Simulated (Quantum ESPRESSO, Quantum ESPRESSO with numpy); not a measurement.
# SiC (2H polytype, cell built by hand): band edges, effective masses and transport, part 2 of 2

Wanted: the gap, valleys, effective masses and constant-relaxation-time transport of SiC (2H polytype, cell built by hand).

Quantum ESPRESSO 7.5; DFT PBEsol, scalar-relativistic, plane waves, GBRV ultrasoft pseudopotentials.

So far. Step 6 (Bands along a path): The path shows an indirect gap of 2.12 eV (valence top at Γ, conduction bottom at K). The least direct gap is 3.86 eV. Step 9 (Curvature at the band edges): The refined gap is 2.123 eV, within a few meV of the value on the ground-state mesh.

## (10) Boltzmann transport at constant relaxation time

The bands are interpolated by star functions and summed on a fine mesh. With rigid bands and one relaxation time τ, the Seebeck coefficient is free of τ and the conductivities scale with it.

This step: DFT PBEsol, scalar-relativistic, plane waves, GBRV ultrasoft pseudopotentials (Quantum ESPRESSO with numpy post-processing).

Numbers from this step:

| Item | Value |
| --- | --- |
| hole density-of-states mass at 300 K | 2.15 m_e, all valleys |
| electron density-of-states mass at 300 K | 0.592 m_e, all valleys; rough where light |
| gap used | 2.123 eV |

Rigid bands, constant relaxation time; rows that the mesh does not resolve are left out; y agrees with x. Transport, by row, the first 40 of 47 rows:

```
T (K)  doping (cm^-3, + holes)  mu - E_VBM (eV)  S x (uV/K)  S z (uV/K)  sigma/tau x (1/(Ω m s))  sigma/tau z (1/(Ω m s))  kappa_e/tau x (W/(m K s))  kappa_e/tau z (W/(m K s))  S² sigma/tau x (W/(m K² s))  S² sigma/tau z (W/(m K² s))  R_H, B along z (cm³/C)  Lorenz number (1e-8 V²/K²)  conductivity mass (m_e)  minority/majority carriers  mean S with tau ~ 1/DOS (uV/K)
  300                 -1.00e21            2.684       -36.3       -25.9                  5.77e19                  8.85e19                    4.51e14                    6.48e14                      7.61e10                      5.95e10                -0.00586                        2.53                    0.414                    6.30e-47                             7.6
  300                 -3.00e20            2.398         -37       -37.6                  1.89e19                  3.03e19                    1.34e14                    2.13e14                      2.59e10                      4.28e10                 -0.0207                        2.35                    0.372                    1.30e-41                           -18.7
  300                 -1.00e20            2.252       -77.2       -74.3                  6.58e18                  1.07e19                    4.36e13                    7.10e13                      3.92e10                      5.88e10                 -0.0615                        2.21                    0.355                    1.10e-38                             -52
  300                 -1.00e19            2.127      -235.3      -229.2                  6.45e17                  1.12e18                    3.67e12                    6.21e12                      3.57e10                      5.86e10                  -0.613                        1.88                    0.351                    1.50e-35                          -197.6
  300                 -3.00e18            2.091      -335.2      -328.8                  1.92e17                  3.36e17                    1.07e12                    1.82e12                      2.16e10                      3.63e10                   -2.05                        1.83                    0.352                    2.00e-34                          -295.5
  300                 -1.00e18            2.061      -428.7      -422.3                  6.40e16                  1.12e17                    3.55e11                    6.02e11                      1.18e10                      2.00e10                   -6.14                        1.82                    0.352                    1.90e-33                          -388.4
  300                 -1.00e17                2      -626.7      -620.2                  6.39e15                  1.12e16                    3.53e10                    6.00e10                       2.51e9                       4.31e9                   -61.4                        1.82                    0.352                    2.00e-31                          -586.1
  300                  1.00e17           0.1725       783.3       785.1                  2.30e15                  1.91e15                    1.27e10                    1.18e10                       1.41e9                       1.18e9                    98.9                        1.91                      1.3                    2.00e-31                           743.8
  300                  1.00e18           0.1129       584.9       586.8                  2.30e16                  1.91e16                    1.27e11                    1.18e11                       7.86e9                       6.59e9                    9.88                        1.91                      1.3                    2.00e-33                           545.4
  300                  3.00e18           0.0842       490.3       492.4                  6.90e16                  5.74e16                    3.83e11                    3.56e11                      1.66e10                      1.39e10                    3.29                        1.91                      1.3                    2.20e-34                           450.9
  300                  1.00e19           0.0521       386.9       389.4                  2.31e17                  1.92e17                    1.29e12                    1.20e12                      3.45e10                      2.91e10                    0.98                        1.92                     1.29                    1.90e-35                           347.7
  300                  3.00e19            0.021       293.4         297                  6.97e17                  5.78e17                    3.95e12                    3.66e12                      6.00e10                      5.10e10                   0.321                        1.95                     1.29                    1.90e-36                           254.5
  300                  1.00e20          -0.0195       194.5       201.5                  2.37e18                  1.96e18                    1.41e13                    1.30e13                      8.96e10                      7.96e10                  0.0914                        2.05                     1.26                    1.20e-37                             157
  300                  3.00e20          -0.0734       117.8       129.6                  7.18e18                  6.18e18                    4.72e13                    4.33e13                      9.97e10                      1.04e11                  0.0271                        2.23                     1.23                    4.90e-39                            83.8
  300                  1.00e21          -0.1766        65.5        71.9                  2.43e19                  2.41e19                    1.71e14                    1.67e14                      1.04e11                      1.25e11                 0.00689                        2.33                     1.16                    2.70e-41                            43.8
  600                 -1.00e21             2.67       -69.9       -48.1                  5.95e19                  8.68e19                    1.02e15                    1.31e15                      2.90e11                      2.01e11                -0.00565                        2.71                    0.411                    7.90e-24                             3.1
  600                 -3.00e20             2.39       -74.5       -74.5                  1.87e19                  2.98e19                    2.60e14                    4.08e14                      1.03e11                      1.65e11                 -0.0207                        2.31                    0.378                    5.90e-21                           -41.1
  600                 -1.00e20            2.237      -135.9      -133.6                  6.48e18                  1.05e19                    7.90e13                    1.28e14                      1.20e11                      1.87e11                 -0.0617                        2.04                    0.361                    3.40e-19                             -99
  600                 -3.00e19            2.136      -226.3      -222.1                  1.95e18                  3.22e18                    2.21e13                    3.64e13                      1.00e11                      1.59e11                  -0.205                        1.88                    0.356                    7.90e-18                          -185.4
  600                 -1.00e19            2.068      -317.1      -312.2                  6.50e17                  1.08e18                    7.16e12                    1.18e13                      6.54e10                      1.05e11                  -0.614                        1.83                    0.355                    8.90e-17                          -274.5
  600                 -3.00e18            2.002      -419.5      -414.3                  1.95e17                  3.25e17                    2.13e12                    3.52e12                      3.43e10                      5.58e10                   -2.05                        1.81                    0.355                    1.10e-15                          -376.1
  600                 -1.00e18            1.944      -513.8      -508.5                  6.49e16                  1.08e17                    7.06e11                    1.17e12                      1.71e10                      2.80e10                   -6.14                        1.81                    0.355                    9.80e-15                          -470.2
  600                 -1.00e17            1.824        -712      -706.8                  6.49e15                  1.08e16                    7.05e10                    1.17e11                       3.29e9                       5.42e9                   -61.4                         1.8                    0.355                    9.90e-13                          -668.4
  600                  1.00e17           0.3953       875.2       888.4                  2.39e15                  2.13e15                    2.85e10                    2.75e10                       1.83e9                       1.68e9                    82.2                        2.04                     1.22                    9.90e-13                             827
  600                  1.00e18           0.2761       676.8         690                  2.39e16                  2.13e16                    2.85e11                    2.75e11                      1.09e10                      1.02e10                    8.21                        2.04                     1.22                    9.90e-15                           628.6
  600                  3.00e18           0.2191       582.2       595.4                  7.16e16                  6.40e16                    8.57e11                    8.27e11                      2.43e10                      2.27e10                    2.74                        2.04                     1.22                    1.10e-15                             534
  600                  1.00e19           0.1562       478.7         492                  2.39e17                  2.14e17                    2.86e12                    2.76e12                      5.47e10                      5.17e10                   0.819                        2.05                     1.22                    9.70e-17                           430.7
  600                  3.00e19           0.0976       384.9       398.2                  7.17e17                  6.43e17                    8.64e12                    8.32e12                      1.06e11                      1.02e11                   0.271                        2.05                     1.22                    1.00e-17                             337
  600                  1.00e20           0.0288         284       297.6                  2.40e18                  2.17e18                    2.93e13                    2.82e13                      1.94e11                      1.92e11                  0.0796                        2.08                     1.21                    8.30e-19                           237.1
  600                  3.00e20          -0.0457       197.8         211                  7.25e18                  6.75e18                    9.13e13                    8.77e13                      2.84e11                      3.00e11                  0.0252                        2.12                     1.19                    6.50e-20                           153.8
  600                  1.00e21          -0.1637       118.9       126.8                  2.46e19                  2.47e19                    3.23e14                    3.21e14                      3.48e11                      3.96e11                 0.00692                        2.18                     1.15                    2.00e-21                            85.1
  900                 -1.00e21            2.646      -104.7       -73.4                  6.12e19                  8.44e19                    1.66e15                    1.93e15                      6.70e11                      4.55e11                -0.00542                        2.82                    0.409                    5.80e-16                            -5.9
  900                 -3.00e20            2.373      -117.4      -110.4                  1.85e19                  2.92e19                    4.34e14                    5.97e14                      2.54e11                      3.56e11                 -0.0205                        2.46                    0.383                    6.60e-14                           -61.7
  900                 -1.00e20            2.208      -183.7      -179.3                  6.36e18                  1.02e19                    1.26e14                    1.87e14                      2.15e11                      3.28e11                 -0.0616                        2.13                    0.369                    1.70e-12                          -133.9
  900                 -3.00e19            2.084        -278      -273.2                  1.92e18                  3.12e18                    3.55e13                    5.41e13                      1.49e11                      2.33e11                  -0.205                        1.99                    0.364                    2.70e-11                            -228
  900                 -1.00e19            1.989        -370        -365                  6.43e17                  1.05e18                    1.16e13                    1.78e13                      8.80e10                      1.39e11                  -0.615                        1.95                    0.362                    2.80e-10                          -319.7
  900                 -3.00e18            1.893      -472.8      -467.7                  1.93e17                  3.15e17                    3.45e12                    5.31e12                      4.31e10                      6.88e10                   -2.05                        1.94                    0.362                     3.20e-9                          -422.3
  900                 -1.00e18            1.807      -567.3      -562.1                  6.43e16                  1.05e17                    1.15e12                    1.77e12                      2.07e10                      3.32e10                   -6.15                        1.93                    0.362                     2.90e-8                          -516.7
  900                 -1.00e17            1.628      -765.6      -760.4                  6.43e15                  1.05e16                    1.15e11                    1.77e11                       3.77e9                       6.07e9                   -61.5                        1.93                    0.362                     2.90e-6                            -715
  900                  1.00e17             0.64       932.8       945.7                  2.43e15                  2.31e15                    4.37e10                    4.31e10                       2.11e9                       2.07e9                    75.2                        2.02                     1.18                     2.90e-6                           881.9
```

Mean of the diagonal. The Seebeck coefficient by p-type doping:

```
p-type doping (cm^-3)  300 K (μV/K)  600 K (μV/K)  900 K (μV/K)
               1.0e17           784           880           937
               1.0e18           586           681           739
               3.0e18           491           587           644
               1.0e19           388           483           540
               3.0e19           295           389           446
               1.0e20           197           289           344
               3.0e20           122           202           254
               1.0e21          67.7           122           163
```

The density of states has structure finer than the step of the table below, so its rows give means over 0.1 eV, whole bins alone (the curve runs from -1.5 to 3.62 eV). Peaks (eV: height): -1.42: 2.04, 3.58: 1.66.

Table of density of states by energy, zero at the valence-band maximum; means over each step:

```
energy (eV)  density of states (states/eV/cell)
       -1.4                                1.91
       -1.3                                1.74
       -1.2                                1.56
       -1.1                                1.33
       -1.0                                1.18
       -0.9                                1.05
       -0.8                               0.970
       -0.7                               0.848
       -0.6                               0.743
       -0.5                               0.665
       -0.4                               0.588
       -0.3                               0.497
       -0.2                               0.387
       -0.1                               0.245
        0.0                              0.0641
        0.1                                   0
        0.2                                   0
        0.3                                   0
        0.4                                   0
        0.5                                   0
        0.6                                   0
        0.7                                   0
        0.8                                   0
        0.9                                   0
        1.0                                   0
        1.1                                   0
        1.2                                   0
        1.3                                   0
        1.4                                   0
        1.5                                   0
        1.6                                   0
        1.7                                   0
        1.8                                   0
        1.9                                   0
        2.0                                   0
        2.1                             0.00415
        2.2                              0.0348
        2.3                              0.0519
        2.4                              0.0686
        2.5                              0.0846
        2.6                               0.105
        2.7                               0.188
        2.8                               0.246
        2.9                               0.443
        3.0                               0.655
        3.1                               0.691
        3.2                               0.849
        3.3                                1.01
        3.4                                1.10
        3.5                                1.25
```

Settings: bands on 18×18×8 points, 1203 star functions (5 a point), sums on 105×105×55; no shift of the gap.

The thermal density-of-states mass of electrons, 0.59 mₑ, agrees with 0.57 mₑ from the curvature and the valley count.

## (11) Results

| Quantity | Value |
| --- | --- |
| gap | 2.123 eV, indirect |
| valence-band maximum | Γ |
| conduction-band minimum | K |
| electron masses (mₑ) | 0.259, 0.427, 0.427 |
| electron valleys | 2 |
| hole masses along [100], from the top branch down (mₑ) | 2.44, 0.32, 1.37 |
| hole masses along [001], from the top branch down (mₑ) | 1.53, 1.53, 0.204 |
| Seebeck coefficient at 300 K, n-type 1e19 cm⁻³ (x, y, z) | -235, -235, -229 µV/K |
| Seebeck coefficient at 300 K, p-type 1e19 cm⁻³ (x, y, z) | 387, 387, 389 µV/K |

**Reading.** SiC (2H polytype, cell built by hand) has an indirect gap of 2.12 eV at this level, from Γ to K, with conductivity masses of 0.35 mₑ (from the curvature) for electrons and 1.3 mₑ (thermal average) for holes. The conduction valley is anisotropic: its heaviest mass is 1.6 times its lightest. The valence top is 2-fold degenerate, so holes have several branches whose masses depend on direction. At 1e20 cm⁻³ and 300 K the power factor over τ is larger for holes, by a factor of 1.9; equal relaxation times are assumed, which favours heavy bands. Between 1e17 and 1e18 cm⁻³ the Seebeck coefficient of holes falls by 198 µV/K, the (k/e) ln 10 = 198 µV/K a decade of a non-degenerate gas. The Lorenz number goes from 1.91 there (1.86 for one parabolic band at constant τ) to 2.33 at 1e21 cm⁻³, near the degenerate limit of 2.44, in 1e-8 V²/K². Semilocal functionals usually give gaps that are too small, and light masses that are too light along with them. The cell was built by hand with ideal stacking and relaxed free-standing, without a substrate.

Wall times in the study that this comes from, which may hold more runs than are used here (Quantum ESPRESSO's pw.x, PBEsol, SiC, 4 atoms, cutoff 45 Ry), all on 4 MPI ranks of Intel Xeon at 2.70GHz, shared host:

| run | k-mesh | dense mesh | runs | wall time |
| --- | --- | --- | --- | --- |
| SCF | 6×6×4 | – | 1 | 4.6 s |
| cell relaxation | 9×9×6 | – | 1 | 24 s |
| SCF | 9×9×6 | – | 1 | 8.8 s |
| states at fixed density | 18×18×8 | 18×18×8 | 1 | 17 s |
| bands at fixed density | – | – | 4 | 3 to 15 s each |

Each time is that of one step. Some steps read the files of earlier runs, which need not all be listed here.

[Launcher and loader lines and one remark on files are left out of these logs.]

[Logs are printed without paths, hosts, clocks, repeated set-up lines and the standing remarks that a program may print on its own settings, such as how far it seeks lower states.]

[Hosts, paths, dates, database ids (printed as entryN), source tags and the programs' standing remarks are cut or masked in the printed files.]
